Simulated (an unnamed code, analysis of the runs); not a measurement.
# Scatterers in a linear Ga chain, part 2 of 5

Which defect blocks the current most, and in which spin?

unnamed code; DFT PBE, plane waves, PAW; relaxation of a chain's period (the session's first sound run).

So far. Step 2 (Relaxation of atoms and period): The cell's length comes to 2.289 Å with no moment.

**3. The wire at its relaxed period**

This step: DFT PBE, plane waves, PAW; channels and complex bands of a perfect chain (unnamed code).

At the relaxed period the Bloch states of the perfect chain are found at each energy: those that move forward count the open channels, and those that decay describe how a disturbance dies away inside the wire itself. An energy step of 0.035 eV is under the 0.039 eV that the program asks for its thermal average at 300 K.

input.yaml reads:

```yaml
crystal:
  lattice:
    - [7.5, 0.0, 0.0]
    - [0.0, 7.5, 0.0]
    - [0.0, 0.0, 2.2885040649]
  atoms:
    - { symbol: Ga, position: [0.5, 0.5, 0.0] }
kpoints:
  mp_grid: { grid: [1, 1, 35] }
scf:
  occupations: { method: fermi_dirac, width: 0.05 }
hamiltonian:
  xc: pbe
output:
  transmission:
    e_range: [-2, 2]
    de: 0.035
    kmesh: [1, 1]
    reduced_basis: true
    leads: [[0, 0]]
```

Launch:

```
$ dft run input.yaml --threads 4 --pin off --max-ram 8192MiB --backend cpu --events-out ev --progress --plain --runs-dir out
```

Numbers of over 12 decimals in the logs are rounded to 6 here.

The program printed:

```text
[...]
Crystal: 1 atoms, lattice volume = 128.728 Å³
Basis set: ecut = 420 eV, 2511 PW (Γ)
Bands: 11, of which v1, the nominal top of the filled ones, is band 7 counted from 1 (6 counted from 0)
Symmetry: 16 space group operations
[...]
k-points: 18 of 35
[...]
SCF iter   1: F=—  HF=-3781.669202 eV  |F-HF|=—  |Δ(HF+E_count)|=         —  Δρ=2.76e-3  dr2=2.91e-3  ethr=1.77e-3  ⟨swp⟩=5.7  Hψ=1248  notcnv=0
[...]
SCF iter   6: F=-3781.669988 eV  HF=-3781.669988 eV  |F-HF|=1.41e-9  |Δ(HF+E_count)|=   1.66e-7  Δρ=3.60e-6  dr2=2.62e-8  ethr=7.69e-10  ⟨swp⟩=5.3  Hψ=824  notcnv=0
SCF 1 converged in 6 iterations: F = -3781.669988 eV  dr2 = 2.62e-8
[...]
transmission: 3 of 18 steps passed
transmission: 6 of 18 steps passed
[...]
transmission: 18 of 18 steps passed
SCF converged after 6 iterations
Free energy (F): -3781.669988 eV
[...]
Internal energy: -3781.662207 eV  (E = F + TS)
E sigma→0 (E₀):  -3781.666097 eV
Entropy (-TS):   -0.007781 eV (-7.781 meV/atom)
Fermi energy:    -2.098336 eV
[...]
--- Band table (eV; the first three rows and the last of 18) ---
  k-point 0: bands = [... 3 lower, -16.9768, -16.9768, -9.9609, -2.5973, -2.5973, 0.8275, 2.3074, 3.7792]
  k-point 1: bands = [... 3 lower, -16.9821, -16.9821, -9.9402, -2.5710, -2.5710, 0.8504, 2.3306, 3.8022]
  k-point 2: bands = [... 3 lower, -16.9976, -16.9976, -9.8778, -2.4921, -2.4921, 0.9190, 2.4003, 3.8710]
  k-point 17: bands = [... 3 lower, -17.2495, -16.7573, -3.6912, -1.7890, 3.7375, 3.7375, 6.4117, 6.4117]
--- Transmission ---
  basis      : 497 plane waves across, 3 finite elements along
  points     : 1, standing for a mesh of 1 x 1
  filling    : by the input's occupations and mesh, since the crystals that have channels conduct as metals do. If one of these is a semiconductor, that mesh has misplaced its level
  energies   : 115 from -2.000000 to 1.990000 eV about the Fermi level, 0.035000 eV apart; the leads are filled to 0.000000 eV, and channels, transmission and decay are at -0.005000 eV
  crystal 0  : Ga1, at the sites [0, 0], period 2.2885 Å: whole cells are its period
    offset         : up to 0.0000 Å between an atom of the period and one for which it stands
    filled         : 1.8 meV under the level at which it is neutral
    channels       : 2.000000e0 a spin
    conductance    : 2.7555e14 S/m² at 300 K; may be off by some 0.0 % by where its bands' edges are placed, 0.0 % from the distance to neutral
```

It took 7.3 s on 4 threads of Arm Neoverse V1, shared host; peak memory 0.41 GiB.

Reading the cycles: dr2 is the Hartree energy of the density residual (eV), the measure of convergence; HF is the Harris–Foulkes estimate of the energy, which meets the free energy F at convergence.

This step gave:

- energy at zero smearing: -3781.6661 eV
- channels at the energy nearest the Fermi level, one spin: 2
- conductance of the lead as this run defines it: 2.000 G₀
- band gap: 0 eV

Open channels of the lead, one spin against energy, zero at the Fermi level:

```csv
energy (eV),"open channels of the lead, one spin"
-2.00,1
-1.90,1
-1.79,1
-1.69,1
-1.58,1
-1.48,0
-1.37,0
-1.23,0
-1.12,0
-1.02,0
-0.92,0
-0.81,0
-0.70,0
-0.60,0
-0.49,2
-0.39,2
-0.28,2
-0.18,2
-0.07,2
-0.01,2
0.07,2
0.17,2
0.28,3
0.38,3
0.48,3
0.59,3
0.69,3
0.80,3
0.91,3
1.01,3
1.11,3
1.22,3
1.36,3
1.47,3
1.57,3
1.68,3
1.78,3
1.89,3
1.99,3
```

The slowest values at each energy, most degenerate partners merged, listed up to 1.5 1/Å. The Im kz of the slowest decaying states by energy, zero at the Fermi level:

```csv
energy (eV),decay 1 (Å⁻¹),decay 2 (Å⁻¹),decay 3 (Å⁻¹),decay 4 (Å⁻¹)
-2.0000,0.584,1.15,1.30,1.43
-1.7550,0.535,1.12,1.28,1.41
-1.5100,0.482,1.09,1.25,1.39
-1.2650,0.0544,0.420,1.06,1.23
-0.9850,0.0720,0.336,1.03,1.20
-0.7400,0.0774,0.237,0.993,1.17
-0.4950,0.0760,0.959,1.14,1.30
-0.2500,0.0677,0.924,1.11,1.28
-0.0050,0.0497,0.888,1.08,1.25
0.2400,0.850,1.05,1.23,1.23
0.4850,0.810,1.02,1.20,1.21
0.7650,0.762,0.983,1.17,1.18
1.0100,0.718,0.949,1.14,1.15
1.2550,0.670,0.914,1.12,1.12
1.5000,0.619,0.878,1.09,1.10
1.7450,0.563,0.840,1.05,1.07
```

By hand: the program gives 2.7555 × 10^14 S/m² over the cell's cross-section of 56.25 Å² = 5.625 × 10^-19 m², so one cell conducts 1.550 × 10^-4 S. Divided by G0 = 2e²/h = 7.748 × 10^-5 S this is 2.00 G0, a resistance of 6.45 kΩ.

At the computed energy nearest the Fermi level there are 2 channels a spin, and the thermal average gives 2.00 G₀.

**4. Transmission between the leads, 14 atoms**

This step: DFT PBE, plane waves, PAW; transmission of a junction in a chain (unnamed code).

System of this step: linear Ga chain, one atom moved sideways, not relaxed. The cell holds 14 atoms: 14 Ga. Cell: a = 7.500 Å, b = 7.500 Å, c = 32.039 Å, α = 90.0°, β = 90.0°, γ = 90.0°. Regions: held atoms, 8 atoms (8 Ga); free atoms, 6 atoms (6 Ga). Vacuum lies along a and b. The structure's axis is c.

The cell is now read as a scatterer between two semi-infinite leads, named by two sites one period apart. The scattering states in its self-consistent potential are matched to the leads' states at each energy. One point across is taken, as for a wire in vacuum.

input.yaml reads:

```yaml
crystal:
  lattice:
    - [7.5, 0.0, 0.0]
    - [0.0, 7.5, 0.0]
    - [0.0, 0.0, 32.039056909]
  atoms:
    - { symbol: Ga, position: [0.5, 0.5, 0.0] }
    - { symbol: Ga, position: [0.5, 0.5, 0.071428571] }
    - { symbol: Ga, position: [0.5, 0.5, 0.142857143] }
    - { symbol: Ga, position: [0.5, 0.5, 0.214285714] }
    - { symbol: Ga, position: [0.5, 0.5, 0.285714286] }
    - { symbol: Ga, position: [0.5, 0.5, 0.357142857] }
    - { symbol: Ga, position: [0.5, 0.5, 0.428571429] }
    - { symbol: Ga, position: [0.66, 0.5, 0.5] }
    - { symbol: Ga, position: [0.5, 0.5, 0.571428571] }
    - { symbol: Ga, position: [0.5, 0.5, 0.642857143] }
    - { symbol: Ga, position: [0.5, 0.5, 0.714285714] }
    - { symbol: Ga, position: [0.5, 0.5, 0.785714286] }
    - { symbol: Ga, position: [0.5, 0.5, 0.857142857] }
    - { symbol: Ga, position: [0.5, 0.5, 0.928571429] }
kpoints:
  mp_grid: { grid: [1, 1, 4] }
scf:
  occupations: { method: fermi_dirac, width: 0.05 }
hamiltonian:
  xc: pbe
output:
  transmission:
    e_range: [-2, 2]
    de: 0.035
    kmesh: [1, 1]
    reduced_basis: true
    leads: [[13, 0]]
  dos: { projected: true, e_range: [-4, 3] }
  write_potential: true
  write_density: true
  volumetric_format: npy
  elf: true
```

The program printed:

```text
[...]
Crystal: 14 atoms, lattice volume = 1802.197 Å³
Basis set: ecut = 420 eV, 35323 PW (Γ)
Bands: 110, of which v1, the nominal top of the filled ones, is band 91 counted from 1 (90 counted from 0)
Symmetry: 4 space group operations
[...]
k-points: 3 of 4
[...]
SCF iter   1: F=—  HF=-52943.826106 eV  |F-HF|=—  |Δ(HF+E_count)|=         —  Δρ=2.78e-3  dr2=1.43e0  ethr=1.77e-3  ⟨swp⟩=6.0  Hψ=1167  notcnv=0  defer=1
[...]
SCF iter   9: F=-52943.764927 eV  HF=-52943.764927 eV  |F-HF|=3.37e-8  |Δ(HF+E_count)|=   1.69e-7  Δρ=1.36e-6  dr2=7.51e-8  ethr=5.49e-11  ⟨swp⟩=11.7  Hψ=1287  notcnv=0
SCF 1 converged in 9 iterations: F = -52943.764927 eV  dr2 = 7.51e-8
[...]
transmission: 40 of 240 steps passed
transmission: 80 of 240 steps passed
[...]
transmission: 240 of 240 steps passed
WARN: The output density's exchange-correlation potential varies sharply where the density is thin. Do not read a vacuum level from v_tot or v_xc, or from such a field of the output density. On a cell that repeats whose density bears no net charge and no dipole along the vacuum's axis use v_es (v_loc + v_h of the components); under efield.dipole_correction with no amplitude use v_es + v_field, which holds any externa [...]
SCF converged after 9 iterations
Free energy (F): -52943.764927 eV
[...]
Internal energy: -52943.629393 eV  (E = F + TS)
E sigma→0 (E₀):  -52943.697160 eV
Entropy (-TS):   -0.135534 eV (-9.681 meV/atom)
Fermi energy:    -2.043549 eV
[...]
--- Band table (eV) ---
  k-point 0: bands = [... 87 lower, -2.3363, -2.3317, -2.2590, -2.0731, -1.9183, -1.8706, -1.7657, -1.4890, ... 15 higher]
  k-point 1: bands = [... 87 lower, -2.3662, -2.3234, -2.2026, -2.1058, -1.9703, -1.8753, -1.6474, -1.5005, ... 15 higher]
  k-point 2: bands = [... 87 lower, -2.3898, -2.2882, -2.1634, -2.1270, -2.0653, -1.7761, -1.6267, -1.5093, ... 15 higher]
--- Transmission ---
  basis      : 497 plane waves across, 40 finite elements along
  points     : 1, standing for a mesh of 1 x 1
[...]
crystal 0  : Ga1, at the sites [13, 0], period 2.2885 Å, over 29.75 Å; its Hamiltonian steps by up to 19.4 meV
[...]
filled         : 40.8 meV under the level at which it is neutral
    channels       : 2.000000e0 a spin
[...]
junction   : crystal 0 to crystal 0, 0.45 to 30.20 Å
    transmission   : 1.265208e0 a spin
    error estimate : 6.764845e-4 a spin from the reduction of the transverse basis, at the most 1.177805e-3 at -0.285000 eV
    conductance    : 1.7277e14 S/m² at 300 K (1.7268e14 on every other energy)
    error estimate : 0.1 % from the energy spacing and 0.0 % from band edges of the leads and from resonances (wavevectors taken as independent; lower de), 0.0 % from the reduction of the transverse basis, 1.2 % from the steps of its leads' Hamiltonians or their offsets (lay more layers), 0.0 % from the distance to neutral
    resistance     : 2.1582e-3 Ω µm² beyond half of each lead's own
```

Run time: 53 s. Hardware: 4 threads; peak memory 2.4 GiB; 3.2 min of CPU time.

This step gave:

```
energy at zero smearing                                      : -52943.6972 eV
transmission at the energy nearest the Fermi level, one spin : 1.265
step of the lead's Hamiltonian                               : 19.4 meV
conductance of the junction                                  : 1.254 G₀
```

The transmission, one spin by energy, zero at the Fermi level:

```csv
energy (eV),"transmission, one spin"
-2.000,0.517
-1.895,0.497
-1.790,0.471
-1.685,0.434
-1.615,0.394
-1.510,0.269
-1.405,0
-1.300,0
-1.195,0
-1.090,0
-0.985,0
-0.915,0
-0.810,0
-0.705,0
-0.600,0
-0.495,0
-0.390,0.215
-0.285,0.578
-0.215,0.885
-0.110,1.17
-0.005,1.27
0.100,1.24
0.205,1.19
0.310,1.45
0.415,1.64
0.485,1.73
0.590,1.86
0.695,1.97
0.800,2.06
0.905,2.14
1.010,2.22
1.115,2.28
1.185,2.32
1.290,2.38
1.395,2.43
1.500,2.46
1.605,2.49
1.710,2.51
1.815,2.50
1.885,2.49
```

The open channels of the lead, one spin by energy, zero at the Fermi level:

energy (eV), open channels of the lead, one spin and a bar:
```
   -2.000       1.00 ##########
   -1.790       1.00 ##########
   -1.615       1.00 ##########
   -1.405       0.00 
   -1.195       0.00 
   -0.985       0.00 
   -0.810       0.00 
   -0.600       0.00 
   -0.390       2.00 ####################
   -0.215       2.00 ####################
   -0.005       2.00 ####################
    0.205       2.00 ####################
    0.415       3.00 ##############################
    0.590       3.00 ##############################
    0.800       3.00 ##############################
    1.010       3.00 ##############################
    1.185       3.00 ##############################
    1.395       3.00 ##############################
    1.605       3.00 ##############################
    1.815       3.00 ##############################
```

Projected DOS an atom over height of the atomic layer and energy from the Fermi level. Layers: Ga Ga Ga Ga Ga Ga Ga Ga Ga Ga Ga Ga Ga Ga (hydrogen named only where alone); broadened by a Gaussian of 0.15 eV, since few k-points sample the long cell.

Values in states/eV, 22 rows by 14 columns, each cell a mean:
```
0.80 0.46 0.80 0.47 0.84 0.48 0.75 0.88 0.75 0.48 0.84 0.47 0.80 0.46
0.61 0.81 0.64 0.69 0.74 0.54 0.74 0.84 0.74 0.54 0.74 0.69 0.64 0.81
0.76 1.12 0.79 0.88 0.92 0.61 0.85 1.02 0.85 0.61 0.92 0.88 0.79 1.12
1.08 0.84 0.76 1.06 0.73 0.68 0.95 0.83 0.95 0.68 0.73 1.06 0.76 0.84
1.01 0.70 0.82 1.02 0.57 0.90 1.05 0.64 1.05 0.90 0.57 1.02 0.82 0.70
0.79 1.03 1.14 0.75 0.85 1.53 1.22 0.63 1.22 1.53 0.85 0.75 1.14 1.03
1.33 1.32 1.27 1.32 1.66 1.93 1.29 0.69 1.29 1.93 1.66 1.32 1.27 1.32
1.65 1.73 1.86 1.82 1.61 1.34 0.89 0.65 0.89 1.34 1.61 1.82 1.86 1.73
0.75 0.76 0.74 0.64 0.55 0.53 0.85 1.26 0.85 0.53 0.55 0.64 0.74 0.76
0.08 0.08 0.09 0.10 0.13 0.19 0.48 0.78 0.48 0.19 0.13 0.10 0.09 0.08
0.06 0.06 0.07 0.08 0.10 0.11 0.18 0.23 0.18 0.11 0.10 0.08 0.07 0.06
0.16 0.17 0.19 0.21 0.26 0.29 0.45 0.54 0.45 0.29 0.26 0.21 0.19 0.17
0.09 0.09 0.11 0.13 0.17 0.20 0.30 0.36 0.30 0.20 0.17 0.13 0.11 0.09
0.08 0.07 0.07 0.06 0.06 0.05 0.07 0.09 0.07 0.05 0.06 0.06 0.07 0.07
0.30 0.28 0.25 0.20 0.16 0.13 0.18 0.23 0.18 0.13 0.16 0.20 0.25 0.28
0.33 0.31 0.26 0.21 0.17 0.16 0.23 0.26 0.23 0.16 0.17 0.21 0.26 0.31
0.12 0.11 0.10 0.09 0.08 0.07 0.10 0.11 0.10 0.07 0.08 0.09 0.10 0.11
0.12 0.14 0.17 0.19 0.17 0.14 0.14 0.18 0.14 0.14 0.17 0.19 0.17 0.14
0.20 0.22 0.27 0.29 0.26 0.22 0.24 0.26 0.24 0.22 0.26 0.29 0.27 0.22
0.12 0.13 0.16 0.17 0.15 0.13 0.15 0.15 0.15 0.13 0.15 0.17 0.16 0.13
0.15 0.14 0.13 0.14 0.15 0.14 0.14 0.18 0.14 0.14 0.15 0.14 0.13 0.14
0.27 0.25 0.23 0.24 0.27 0.26 0.25 0.30 0.25 0.26 0.27 0.24 0.23 0.25
```
Columns: height of the atomic layer (Å) from 0 to 29.8; rows upwards: energy from the Fermi level (eV) from -3.98 to 1.47.

Valence density in the ca plane at fractional y = 0.500, with atoms of Ga within 0.2 Å of it. It is the smooth field of the valence electrons, not physical close to the nuclei.

Ten steps, logarithmic in the rise over the least value, from '0' (0 e/Å³) to '9' (39 e/Å³), each cell a mean:
```
00000000000000000000000000000000000000000000
00000000000000000000000000000000000000000000
00000000000000000000000000000000000000000000
10000000000000000000000000000000000000000000
22100000000000000000000000000000000000000000
75210000000000000000000000000000000000000000
97310000000000000000000000000000000000000000
75211121101122110112110112110112110111211011
22111365211355311256311246421136521135531125
00012698412499521389621379731269842249952138
00001587311478421378521268621258731147842137
00001233111133211133211123211123311123321113
00000011000011000011000011100001100001100001
00000000000000000000000000000000000000000000
00000000000000000000000000000000000000000000
00000000000000000000000000000000000000000000
00000000000000000000000000000000000000000000
00000000000000000000000000000000000000000000
00000000000000000000000000000000000000000000
00000000000000000000000000000000000000000000
```
Columns run along c (16.0 Å, from fractional 0.50 to 1.00 of the cell), rows up along a (7.5 Å). Atoms in or near the plane, at fractional coordinates: Ga at (0.57, 0.50), Ga at (0.64, 0.50), Ga at (0.71, 0.50), Ga at (0.79, 0.50), Ga at (0.86, 0.50), Ga at (0.93, 0.50).

ELF in the ca plane at fractional y = 0.500, with atoms of Ga within 0.2 Å of it. It is the smooth field of the valence electrons, not physical close to the nuclei.

Values, 11 rows by 16 columns, each cell a mean:
```
0.67 0.29 0.02 0.00 0.01 0.01 0.01 0.01 0.01 0.01 0.01 0.01 0.01 0.01 0.01 0.01
0.72 0.51 0.06 0.05 0.11 0.09 0.12 0.13 0.13 0.11 0.11 0.10 0.10 0.11 0.11 0.12
0.36 0.51 0.15 0.19 0.33 0.27 0.32 0.33 0.35 0.31 0.31 0.30 0.30 0.30 0.32 0.33
0.17 0.48 0.27 0.41 0.42 0.44 0.43 0.43 0.51 0.38 0.52 0.37 0.50 0.39 0.46 0.46
0.22 0.46 0.19 0.45 0.23 0.38 0.30 0.28 0.42 0.21 0.47 0.19 0.45 0.23 0.37 0.33
0.31 0.46 0.11 0.41 0.15 0.32 0.23 0.21 0.34 0.13 0.42 0.10 0.40 0.16 0.29 0.25
0.27 0.55 0.28 0.46 0.27 0.42 0.37 0.33 0.45 0.27 0.50 0.25 0.49 0.29 0.41 0.38
0.17 0.59 0.44 0.36 0.34 0.43 0.48 0.43 0.48 0.40 0.48 0.38 0.46 0.41 0.45 0.45
0.05 0.27 0.22 0.12 0.18 0.24 0.30 0.26 0.27 0.26 0.25 0.23 0.24 0.25 0.26 0.26
0.00 0.01 0.02 0.02 0.04 0.07 0.09 0.08 0.08 0.07 0.07 0.06 0.06 0.07 0.07 0.07
0.09 0.01 0.00 0.00 0.00 0.00 0.00 0.00 0.00 0.00 0.00 0.00 0.00 0.00 0.00 0.00
```
Columns run along c (16.0 Å, from fractional 0.50 to 1.00 of the cell), rows up along a (7.5 Å). Atoms in or near the plane, at fractional coordinates: Ga at (0.57, 0.50), Ga at (0.64, 0.50), Ga at (0.71, 0.50), Ga at (0.79, 0.50), Ga at (0.86, 0.50), Ga at (0.93, 0.50).

Electrostatic potential energy in the ca plane at fractional y = 0.500, with atoms of Ga within 0.2 Å of it. With pseudopotentials it is smooth inside the atoms' cores, unlike the true potential.

Values in eV, 11 rows by 16 columns, each cell a mean:
```
  2   2   2   2   2   2   2   2   2   2   2   2   2   2   2   2
 -1   1   2   2   2   2   2   2   2   2   2   2   2   2   2   2
-16  -1   1   1   1   2   2   2   2   1   2   1   2   1   2   2
-25  -5  -4  -1  -3  -1  -2  -2  -1  -3   0  -3  -1  -3  -1  -2
-20 -10 -22 -10 -21 -13 -17 -17 -12 -21  -9 -22 -10 -20 -14 -16
 -3 -12 -25 -16 -25 -18 -22 -23 -18 -25 -16 -25 -16 -25 -20 -21
  1  -4 -17  -6 -16  -9 -12 -13  -8 -16  -6 -17  -7 -15 -10 -11
  2   1  -1   0  -1   0   0   0   0  -1   0  -1   0  -1   0   0
  2   2   1   2   1   2   2   2   2   2   2   2   2   2   2   2
  2   2   2   2   2   2   2   2   2   2   2   2   2   2   2   2
  2   2   2   2   2   2   2   2   2   2   2   2   2   2   2   2
```
Columns run along c (16.0 Å, from fractional 0.50 to 1.00 of the cell; values clipped at the 3rd and 97th percentile), rows up along a (7.5 Å). Atoms in or near the plane, at fractional coordinates: Ga at (0.57, 0.50), Ga at (0.64, 0.50), Ga at (0.71, 0.50), Ga at (0.79, 0.50), Ga at (0.86, 0.50), Ga at (0.93, 0.50).

By hand: the program gives 1.7277 × 10^14 S/m² over the cell's cross-section of 56.25 Å² = 5.625 × 10^-19 m², so one cell conducts 9.718 × 10^-5 S. Divided by G0 = 2e²/h = 7.748 × 10^-5 S this is 1.25 G0, a resistance of 10.3 kΩ.

The conductance is 1.25 G₀, with 2 channels a spin open in the lead. The lead's Hamiltonian steps by 19.4 meV, which the program lets pass, though it counts in the error estimate.

**5. Landauer integrals, 14 atoms**

This step: Landauer integrals over the computed T(E), interpolated linearly between its energies (analysis of the runs above).

Conductance and thermopower are moments of T(E) over the thermal window; sliding the window along E stands for a gate that leaves T(E) rigid.

Numbers from this step:

```
conductance at 300 K, interpolated from T(E) : 1.253 G₀
thermopower at 300 K                         : -1.325 μV/K
Lorenz number over L0                        : 0.9712
```

T(E) held rigid; rough near sharp steps of T(E). Conductance at 300 K against shift of the leads' level:

```csv
shift of the leads' level (eV),conductance at 300 K (G₀)
-1.65,0.411
-1.55,0.316
-1.50,0.222
-1.40,0.0254
-0.45,0.0826
-0.40,0.200
-0.30,0.525
-0.20,0.919
-0.10,1.17
-0.05,1.23
0.05,1.25
0.15,1.22
0.20,1.21
0.30,1.41
0.40,1.61
0.45,1.68
0.55,1.81
0.65,1.92
0.70,1.97
0.80,2.06
0.90,2.14
0.95,2.18
1.05,2.24
1.15,2.30
1.25,2.36
1.30,2.38
1.40,2.43
1.50,2.46
1.55,2.48
1.65,2.50
```

T(E) held rigid; rough near sharp steps of T(E). Thermopower at 300 K against shift of the leads' level:

shift of the leads' level (eV), thermopower at 300 K (μV/K) and a bar from the least value:
```
    -1.65         11 ############
    -1.55         35 ##############
    -1.40        266 ##############################
    -0.45       -165 
    -0.35        -69 #######
    -0.20        -27 ##########
    -0.10        -10 ###########
     0.00         -1 ###########
     0.15          1 ############
     0.25        -11 ###########
     0.35        -10 ###########
     0.50         -5 ###########
     0.60         -4 ###########
     0.70         -4 ###########
     0.85         -3 ###########
     0.95         -2 ###########
     1.05         -2 ###########
     1.20         -2 ###########
     1.30         -1 ###########
     1.40         -1 ###########
     1.55         -1 ###########
     1.65          0 ###########
```

The two levels move by half the bias each and T(E) is held rigid. The current from the zero-bias T(E) by bias:

```csv
bias (V),current from the zero-bias T(E) (μA)
0.000,0
0.100,9.68
0.200,19.2
0.300,28.3
0.400,36.8
0.500,44.8
0.600,52.4
0.700,59.8
0.800,66.9
0.900,73.8
1.000,80.7
1.100,87.6
1.200,94.7
1.300,102
1.400,110
1.500,117
1.600,125
1.700,133
1.800,141
1.900,150
2.000,158
```

By hand, Mott's formula: S = −(π²k²T/3e) d ln T/dE, and π²k²T/3e = 7.33 μV/K × eV at 300 K. The computed T is 1.22 at -0.075 eV and 1.25 at +0.065 eV, so d ln T/dE ≈ 0.172 per eV and S ≈ -1.26 μV/K, against -1.32 from the integrals.

The thermopower is -1.32 μV/K. The Lorenz ratio is 0.97, where the Wiedemann-Franz law gives 1. Moving the level by up to 0.1 eV either way gives -10 to 2.0 μV/K.

(Continued in part 3 of 5.)

[Logs are printed without paths, hosts, clocks, repeated set-up lines and the standing remarks that a program may print on its own settings, such as how far it seeks lower states.]

[Hosts, paths, dates, database ids (printed as entryN), source tags and the programs' standing remarks are cut or masked in the printed files.]
